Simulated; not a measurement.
# One crystal, many levels of theory: TeWO (2H monolayer (Janus))

Aim: the gap of TeWO (2H monolayer (Janus)) at several levels of theory on one structure, with the time that each takes.

Calculated with an electronic-structure code; density functionals, hybrids and G0W0, plane waves, PAW.

## 1. Starting point

The cell holds 3 atoms: 1 W, 1 O and 1 Te. Cell: a = 3.187 Å, b = 3.187 Å, c = 29.300 Å, α = 90.0°, β = 90.0°, γ = 120.0°. Vacuum lies along c.

The structure was relaxed with PBE. The runs that relaxed it are not among those shown. Spin-orbit coupling is left out unless a step names it. The Coulomb interaction is cut off across the vacuum.

## 2. PBE on the 9×9×1 mesh

The cheap functional maps the bands first; the places of the edges decide which points the dearer methods must see.

This step: DFT, PBE, plane waves, PAW; PAW set soft_1.

File input.yaml:

```yaml
crystal:
  lattice:
    - [3.1874273731, 0.0, 0.0]
    - [-1.5937136866, 2.7603930778, 0.0]
    - [0.0, 0.0, 29.3]
  atoms:
    - { symbol: W, position: [0.3333333333, 0.6666666667, 0.5153992336] }
    - { symbol: O, position: [0.6666666667, 0.3333333333, 0.5520064464] }
    - { symbol: Te, position: [0.6666666667, 0.3333333333, 0.4479935536] }
  periodic: [true, true, false]
kpoints:
  mp_grid: { grid: [9, 9, 1] }
  band_path:
    path:
      - [0, 0, 0]
      - [0.5, 0, 0]
      - [0.3333333333333, 0.3333333333333, 0]
      - [0, 0, 0]
    npoints: 10
hamiltonian:
  xc: pbe
  pseudopotentials: { kind: paw, paw: { folder: soft_1 } }
scf:
  occupations: { method: fermi_dirac, width: 0.02 }
  n_extra_bands: 5
output:
  eigenvalues: true
  write_density: true
  write_potential: true
  elf: true
  volumetric_format: npy
```

The run is started by

```
$ dft run input.yaml --threads 8 --pin off --max-ram 17510MiB --backend cpu --events-out ev --progress --plain --runs-dir out
```

Numbers of over 12 decimals in the logs are rounded to 6 here.

Output:

```text
scf.n_extra_bands = 5 over 18 filled bands (N_el = 36.0): the run solves 23 bands
Engine: dft, aarch64-unknown-linux-gnu
Pseudopotentials: kind: paw
Pseudopotential: W, paw, valence charge 14, recommended cutoff 420 eV (normal), soft_1/W.paw
Pseudopotential: O, paw, valence charge 6, recommended cutoff 420 eV (normal), soft_1/O.paw
Pseudopotential: Te, paw, valence charge 16, recommended cutoff 420 eV (normal), soft_1/Te.paw
Functional definition: PBE
  parameter kappa = 0.804
  parameter beta = 0.066725
  exchange = pbe_x(kappa = kappa, mu = beta*pi^2/3)
  correlation = pbe_c(beta = beta)
Crystal: 3 atoms, lattice volume = 257.798 Å³
Basis set: ecut = 420 eV, 5113 PW (Γ)
Bands: 23, of which v1, the nominal top of the filled ones, is band 18 counted from 1 (17 counted from 0)
Symmetry: 6 space group operations
Space group: P3m1 (ITA 156), of the structure as read, at distance tolerance 6.4e-5 Å
k-points: 12 of 81 (time reversal used)
Non-local potential: W, projectors of the file, l = 0: 3, l = 1: 2, l = 2: 2, l = 3: 1
Non-local potential: O, projectors of the file, l = 0: 2, l = 1: 2, l = 2: 1
Non-local potential: Te, projectors of the file, l = 0: 2, l = 1: 2, l = 2: 2, l = 3: 1
PAW form: soft (Blöchl's): semilocal exchange-correlation on the pseudo side does not see the compensation charge
PAW one-centre angular grid: W, 590 points (default); XC on 64 Gauss nodes
PAW one-centre angular grid: O, 110 points (default); XC on 64 Gauss nodes
PAW one-centre angular grid: Te, 590 points (default); XC on 64 Gauss nodes
Initial density: superposition of atomic densities (neutral atoms: chi_scale 0, normalization atom)
Initial wavefunctions: pseudopotential atomic-orbital guess
Functional: x = pbe(κ = 0.804, μ = 0.219515), c = pbe(β = 0.066725)
SCF iter   1: F=—  HF=-17934.597031 eV  |F-HF|=—  |Δ(HF+E_count)|=         —  Δρ=4.79e-2  dr2=1.10e1  ethr=3.10e-3  ⟨swp⟩=16.5  Hψ=2452  notcnv=0
preconditioner: auto → Resta (q_TF=auto, 1.965 Å⁻¹)  ε∞=2.1  [insulator: Δε(μ)=1.801 eV  Ē_g=8.724 eV  σ=0.020 eV  W_gap=1.00  n_scr=18 (ndim 8)  ℏωp=9.3 eV  f_vac=0.764  D(μ)=0.00/eV (n_scr^D=0)  ε∞_Penn≈2.1  vacuum switching on, ρ_ref=5.5e-3 e/Å³]
SCF iter   2: F=—  HF=-17935.962870 eV  |F-HF|=—  |Δ(HF+E_count)|=    1.37e0  Δρ=7.06e-2  dr2=5.59e1  ethr=3.10e-3  ⟨swp⟩=6.7  Hψ=956  notcnv=0  defer=12  recentre
preconditioner: auto → LDOS  [insulator: Δε(μ)=0.115 eV  Ē_g=8.794 eV  σ=0.020 eV  W_gap=0.87  n_scr=18 (ndim 8)  ℏωp=9.8 eV  f_vac=0.767  D(μ)=0.40/eV (n_scr^D=4)  ε∞_Penn≈2.2  β→1.0]
SCF iter   3: F=—  HF=-17933.291474 eV  |F-HF|=—  |Δ(HF+E_count)|=    2.67e0  Δρ=2.54e-2  dr2=3.75e0  ethr=3.10e-3  ⟨swp⟩=5.8  Hψ=933  notcnv=0  defer=4
SCF iter   4: F=—  HF=-17932.808048 eV  |F-HF|=—  |Δ(HF+E_count)|=   4.83e-1  Δρ=5.82e-3  dr2=4.75e-1  ethr=3.10e-3  ⟨swp⟩=3.8  Hψ=603  notcnv=0  defer=12
SCF iter   5: F=—  HF=-17932.754171 eV  |F-HF|=—  |Δ(HF+E_count)|=   5.39e-2  Δρ=3.51e-3  dr2=4.43e-2  ethr=1.32e-3  ⟨swp⟩=3.5  Hψ=534  notcnv=0  defer=5
SCF iter   6: F=—  HF=-17932.750708 eV  |F-HF|=—  |Δ(HF+E_count)|=   3.46e-3  Δρ=8.15e-4  dr2=2.44e-3  ethr=1.23e-4  ⟨swp⟩=4.0  Hψ=632  notcnv=0  defer=5
SCF iter   7: F=—  HF=-17932.750526 eV  |F-HF|=—  |Δ(HF+E_count)|=   1.81e-4  Δρ=2.38e-4  dr2=1.01e-4  ethr=6.77e-6  ⟨swp⟩=4.3  Hψ=704  notcnv=0  defer=5
SCF iter   8: F=—  HF=-17932.750617 eV  |F-HF|=—  |Δ(HF+E_count)|=   9.03e-5  Δρ=7.27e-5  dr2=1.68e-5  ethr=2.82e-7  ⟨swp⟩=3.8  Hψ=705  notcnv=0  defer=5
SCF iter   9: F=—  HF=-17932.750520 eV  |F-HF|=—  |Δ(HF+E_count)|=   9.72e-5  Δρ=1.82e-5  dr2=9.53e-7  ethr=4.66e-8  ⟨swp⟩=3.1  Hψ=467  notcnv=0  defer=5
SCF iter  10: F=-17932.750521 eV  HF=-17932.750521 eV  |F-HF|=3.75e-8  |Δ(HF+E_count)|=   1.66e-6  Δρ=4.16e-6  dr2=3.83e-8  ethr=2.78e-10  ⟨swp⟩=11.0  Hψ=1758  notcnv=0
SCF 1 converged in 10 iterations: F = -17932.750521 eV  dr2 = 3.83e-8
[...]
NSCF: frozen V_eff on 31 k-points
WARN: The output density's exchange-correlation potential varies sharply where the density is thin. Do not read a vacuum level from v_tot or v_xc, or from such a field of the output density. On a cell that repeats whose density bears no net charge and no dipole along the vacuum's axis use v_es (v_loc + v_h of the components); under efield.dipole_correction with no amplitude use v_es + v_field, which holds any externa [...]
SCF converged after 10 iterations
Free energy (F): -17932.750521 eV
Harris-Foulkes:  -17932.750521 eV  (|F-HF|=3.75e-8)
Internal energy: -17932.750521 eV  (E = F + TS)
E sigma→0 (E₀):  -17932.750521 eV
Fermi energy:    -4.266610 eV
--- Per-component energies (eV) ---
  E_band       = -1048.887725
  E_kinetic    = 760.867173
  E_local      = -80082.694085  (includes V_loc(G=0)·N_el)
  E_nonlocal   = 93.848366
  E_hartree    = 39602.042434
  E_xc         = -460.874748
  E_vxc        = -423.578454  (∫ρ·V_xc dr)
  E_paw        = -13411.550134  (= ΣΔE_a)
  E_vpaw       = -601.407925  (= ΣTr[D̂ρ^β])
  E_aug_tail   = 0.000963  (compensation charges beyond the density's cutoff)
  E_ewald      = 35565.609510
  E_smearing   = -0.000000  (= −TS)
  E_closure    = -0.000000  (closes the sum)
  Σ components = -17932.750521   (vs F -17932.750521, Δ=0.00e0)
--- Band table (eV; the first three rows and the last of 12) ---
  k-point 0: bands = [... 14 lower, -8.9984, -5.7485, -5.7485, -4.5968, -2.4552 (-2.4552°), -2.4552 (-2.4552°), -2.2989 (-2.2991°), -1.2131, ... 1 higher]
  k-point 1: bands = [... 14 lower, -8.7748, -6.2902, -5.8885, -4.7445, -2.6774 (-2.6773°), -2.3410 (-2.3410°), -2.0774 (-2.0775°), -1.6711, ... 1 higher]
  k-point 2: bands = [... 14 lower, -8.4283, -7.7244, -6.0878, -5.3738, -3.3702, -2.4045, -2.1423 (-2.1423°), -1.2803, ... 1 higher]
  k-point 11: bands = [... 14 lower, -9.4809, -9.2679, -7.4673, -5.8658, -3.8359, -3.0157, -1.4271, -0.9878, ... 1 higher]
  ° read free of the cell's end (the report's vacuum.weakly_bound_levels)
```

Wall time 3.3 s (8 threads of Arm Neoverse V1, shared host); peak memory 0.66 GiB; 24 s of CPU time.

This step gave:

- filled bands: 18
- gap: 0.7011 eV
- valence top at: Γ
- conduction bottom at: k = (0.400, 0.000, 0.000)
- least direct gap: 1.598 eV
- cell height: 29.30 Å
- thickness between outer atoms: 3.048 Å
- ionisation potential (top face): 5.842 eV
- electron affinity (top face): 5.141 eV

The gap is indirect, with the least direct gap 0.90 eV higher.

## 3. PBE+SOC on the 9×9×1 mesh

The many-body steps leave out spin-orbit coupling, so its effect is taken from a two-component run, with twice the bands.

This step: DFT, PBE with spin-orbit coupling, plane waves, PAW; PAW set soft_1.

input.yaml, the sections that differ from step 2:

```yaml
hamiltonian:
  xc: pbe
  pseudopotentials: { kind: paw_fr, paw: { folder: soft_1 } }
scf:
  occupations: { method: fermi_dirac, width: 0.02 }
  n_extra_bands: 10
magnetization:
  noncollinear: true
  spin_orbit: true
output:
  eigenvalues: true
# crystal, kpoints: as in step 2
```

Output:

```text
[...]
non-collinear run that drives no moment, with spin-orbit: no starting moment large enough to seed its density (crystal.atoms[].spin), no starting occupations that ask for one, no magnetisation constraint and no magnetic field, so the semilocal B_xc is pinned to zero
Crystal: 3 atoms, lattice volume = 257.798 Å³
Basis set: ecut = 420 eV, 5113 PW (Γ)
Bands: 46, of which v1, the nominal top of the filled ones, is band 36 counted from 1 (35 counted from 0)
Symmetry: 6 space group operations + 6 with time reversal
[...]
k-points: 12 of 81 (time reversal used)
Projection manifold: j_resolved (fully-relativistic pseudo-atomic orbitals)
[...]
site 1: m = (+0.0000, +0.0000, +0.0000) μB, |m| = 0.0000 μB  (R = 0.88 Å)
  site 2: m = (+0.0000, +0.0000, +0.0000) μB, |m| = 0.0000 μB  (R = 1.11 Å)
Free energy (F): -17960.074628 eV
[...]
Internal energy: -17960.074628 eV  (E = F + TS)
E sigma→0 (E₀):  -17960.074628 eV
Entropy (-TS):   -0.000000 eV (-0.000 meV/atom)
Fermi energy:    -4.302475 eV
[...]
--- Band table (eV; the first three rows and the last of 12) ---
  k-point 0: bands = [... 32 lower, -5.7096, -5.7096, -4.5696, -4.5696, -2.4767 (-2.4767°), -2.4767 (-2.4767°), -2.4321 (-2.4321°), -2.4321 (-2.4321°), ... 6 higher]
  k-point 1: bands = [... 32 lower, -5.9354, -5.8484, -4.7219, -4.7218, -2.7960 (-2.7960°), -2.6521 (-2.6521°), -2.3537 (-2.3537°), -2.2721 (-2.2722°), ... 6 higher]
  k-point 2: bands = [... 32 lower, -6.1592, -6.0542, -5.3990, -5.2942, -3.5043, -3.2493, -2.4818, -2.4745, ... 6 higher]
  k-point 11: bands = [... 32 lower, -7.5187, -7.4528, -6.0273, -5.6782, -3.8737, -3.8534, -2.9837, -2.9712, ... 6 higher]
  ° read free of the cell's end (the report's vacuum.weakly_bound_levels)
[key lines of the parts left out:]
SCF converged after 11 iterations
Magnetization: |M| = 0.0000 μB,  M = (+0.0000, +0.0000, +0.0000) μB
```

Elapsed: 19 s, on 8 threads; peak memory 1.8 GiB; 2.4 min of CPU time.

This step gave:

* filled bands: 36
* gap: 0.5427 eV
* valence top at: Γ
* conduction bottom at: k = (0.400, 0.000, 0.000)
* least direct gap: 1.378 eV
* cell height: 29.30 Å
* thickness between outer atoms: 3.048 Å
* ionisation potential (top face): 5.814 eV
* electron affinity (top face): 5.271 eV

The gap stands −0.16 eV against PBE.

## 4. r2SCAN on the 9×9×1 mesh

r2SCAN sits between gradient functionals and hybrids in what it does to gaps, at little more than semilocal cost.

This step: DFT, r2SCAN, plane waves, PAW; PAW set soft_1.

input.yaml, the sections that differ from step 3:

```yaml
kpoints:
  mp_grid: { grid: [9, 9, 1] }
  band_path:
    path:
      - [0.0, 0.0, 0.0]
      - [0.5, 0.0, 0.0]
      - [0.3333333333, 0.3333333333, 0.0]
      - [0.4, 0.0, 0.0]
      - [0.1111111111, 0.4444444444, 0.0]
    npoints: 1
hamiltonian:
  xc: r2scan
  pseudopotentials: { kind: paw, paw: { folder: soft_1 } }
scf:
  occupations: { method: fixed }
  n_extra_bands: 5
# crystal, output: as in step 3
# magnetization: removed
```

Output:

```text
[...]
Crystal: 3 atoms, lattice volume = 257.798 Å³
Basis set: ecut = 500 eV, 6545 PW (Γ), exchange–correlation on 96×96×864 points (64 copies of the dense FFT grid, shifted against one another)
Bands: 23, of which v1, the nominal top of the filled ones, is band 18 counted from 1 (17 counted from 0)
Symmetry: 6 space group operations
[...]
k-points: 12 of 81 (time reversal used)
[...]
k-point 1: bands = [... 14 lower, -9.1396, -6.5179, -6.1025, -4.9219, -2.6231 (-2.6231°), -2.3331 (-2.3331°), -1.8823 (-1.8824°), -1.5541, ... 1 higher]
  k-point 2: bands = [... 14 lower, -8.7787, -8.0271, -6.3186, -5.5606, -3.3734, -2.4353, -2.0827 (-2.0827°), -0.9916, ... 1 higher]
  k-point 11: bands = [... 14 lower, -9.8550, -9.6249, -7.8076, -6.0582, -3.9004, -3.0662, -1.4166, -0.9060, ... 1 higher]
  ° read free of the cell's end (the report's vacuum.weakly_bound_levels)
[key lines of the parts left out:]
SCF converged after 12 iterations
Free energy (F): -17960.963070 eV
Fermi energy:    -4.763026 eV
```

Elapsed: 5.1 s, on 8 threads; peak memory 1.1 GiB.

Numbers from this step:

```yaml
gap: 0.8288 eV
valence_top_at: Γ
conduction_bottom_at: k = (0.400, 0.000, 0.000)
least_direct_gap: 1.757 eV
ionisation_potential_top_face: 6.077 eV
electron_affinity_top_face: 5.248 eV
```

The gap stands +0.13 eV against PBE.

## 5. HSE06 on the 6×6×1 mesh

HSE06 mixes in a quarter of exact exchange at short range. Exchange couples all pairs of k points, which makes a full band path dear, so levels are read on the mesh and at chosen points.

This step: DFT, HSE06, plane waves, PAW; PAW set soft_1.

input.yaml: that of step 4 with these lines changed.

```diff
@@ -11,3 +11,3 @@
 kpoints:
-  mp_grid: { grid: [9, 9, 1] }
+  mp_grid: { grid: [6, 6, 1] }
   band_path:
@@ -21,3 +21,3 @@
 hamiltonian:
-  xc: r2scan
+  xc: hse06
   pseudopotentials: { kind: paw, paw: { folder: soft_1 } }
@@ -26,2 +26,3 @@
   n_extra_bands: 5
+  convergence: { dr2_threshold: 1.0e-10 }
 output:
```

Output:

```text
[...]
davidson cushion auto → on  (no smearing: the cushion is to keep the highest requested band from converging to the state above it; pin scf.eigensolver.cushion to override)
Crystal: 3 atoms, lattice volume = 257.798 Å³
Basis set: ecut = 420 eV, 5113 PW (Γ)
Bands: 23, of which v1, the nominal top of the filled ones, is band 18 counted from 1 (17 counted from 0)
Symmetry: 6 space group operations
[...]
k-points: 7 of 36 (time reversal used)
[...]
k-point 0: bands = [... 14 lower, -9.9728, -6.2994, -6.2994, -5.0266, -2.1685, -2.1685, -2.1582, -1.1019, ... 1 higher]
  k-point 1: bands = [... 14 lower, -9.5286, -7.5990, -6.5677, -5.5281, -2.7497, -2.0947, -1.9749, -1.4873, ... 1 higher]
  k-point 2: bands = [... 14 lower, -10.5809, -8.8119, -6.7199, -6.4916, -3.7376, -2.4200, -1.5053, -0.4081, ... 1 higher]
  k-point 6: bands = [... 14 lower, -10.6589, -10.3493, -8.3086, -6.3895, -3.7238, -2.8925, -1.0628, -0.5216, ... 1 higher]
  the weakly bound empty levels are not read free of the cell's end (exact_exchange)
[key lines of the parts left out:]
Free energy (F): -17937.559678 eV
Fermi energy:    -5.026569 eV
```

The job ended after 41 s (8 threads; peak memory 3.4 GiB).

Numbers from this step:

```yaml
gap: 1.239 eV
valence_top_at: Γ
conduction_bottom_at: k = (0.400, 0.000, 0.000)
least_direct_gap: 2.265 eV
ionisation_potential_top_face: 6.414 eV
electron_affinity_top_face: 5.175 eV
```

The gap stands +0.54 eV against PBE.

## 6. PBE0 on the 6×6×1 mesh

PBE0 keeps its quarter of exact exchange at all distances, which suits crystals with ε∞ near 4 best.

This step: DFT, PBE0, plane waves, PAW; PAW set soft_1.

input.yaml: that of step 5 with these lines changed.

```diff
@@ -21,3 +21,3 @@
 hamiltonian:
-  xc: hse06
+  xc: pbe0
   pseudopotentials: { kind: paw, paw: { folder: soft_1 } }
@@ -26,4 +26,7 @@
   n_extra_bands: 5
-  convergence: { dr2_threshold: 1.0e-10 }
 output:
   eigenvalues: true
+  write_density: true
+  write_potential: true
+  elf: true
+  volumetric_format: npy
```

Output:

```text
[...]
Crystal: 3 atoms, lattice volume = 257.798 Å³
Basis set: ecut = 420 eV, 5113 PW (Γ)
Bands: 23, of which v1, the nominal top of the filled ones, is band 18 counted from 1 (17 counted from 0)
Symmetry: 6 space group operations
[...]
k-points: 7 of 36 (time reversal used)
[...]
k-point 0: bands = [... 14 lower, -10.3817, -6.6600, -6.6600, -5.3692, -1.8859, -1.8127, -1.8127, -0.9660, ... 1 higher]
  k-point 1: bands = [... 14 lower, -9.9305, -7.9720, -6.9268, -5.8835, -2.4091, -1.7394, -1.6235, -1.2086, ... 1 higher]
  k-point 2: bands = [... 14 lower, -10.9848, -9.2000, -7.0769, -6.8711, -3.3887, -2.0659, -1.1305, -0.0230, ... 1 higher]
  k-point 6: bands = [... 14 lower, -11.0604, -10.7470, -8.6844, -6.7533, -3.3786, -2.5382, -0.6786, -0.1347, ... 1 higher]
  the weakly bound empty levels are not read free of the cell's end (exact_exchange)
[key lines of the parts left out:]
Free energy (F): -17934.316928 eV
Fermi energy:    -5.369189 eV
```

Elapsed: 39 s, on 8 threads; peak memory 3.3 GiB.

This step gave:

- gap: 1.934 eV
- valence top at: Γ
- conduction bottom at: k = (0.400, 0.000, 0.000)
- least direct gap: 2.950 eV
- ionisation potential (top face): 6.770 eV
- electron affinity (top face): 4.836 eV

The gap stands +1.23 eV against PBE.

[end of part 1 of 2]

[Paths, hosts, dates, memory and timing lines, banners, echoed tables and standing remarks are left out of the program output.]

[Logs are printed without paths, hosts, clocks, repeated set-up lines and the standing remarks that a program may print on its own settings, such as how far it seeks lower states.]

[Runs of the session that timed out or met a known fault of the program may be left out.]

[Cells called generated may have been cut or substituted from an entry of the Crystallography Open Database or the Materials Project.]

[Hosts, paths, dates, database ids (printed as entryN), source tags and the programs' standing remarks are cut or masked in the printed files.]
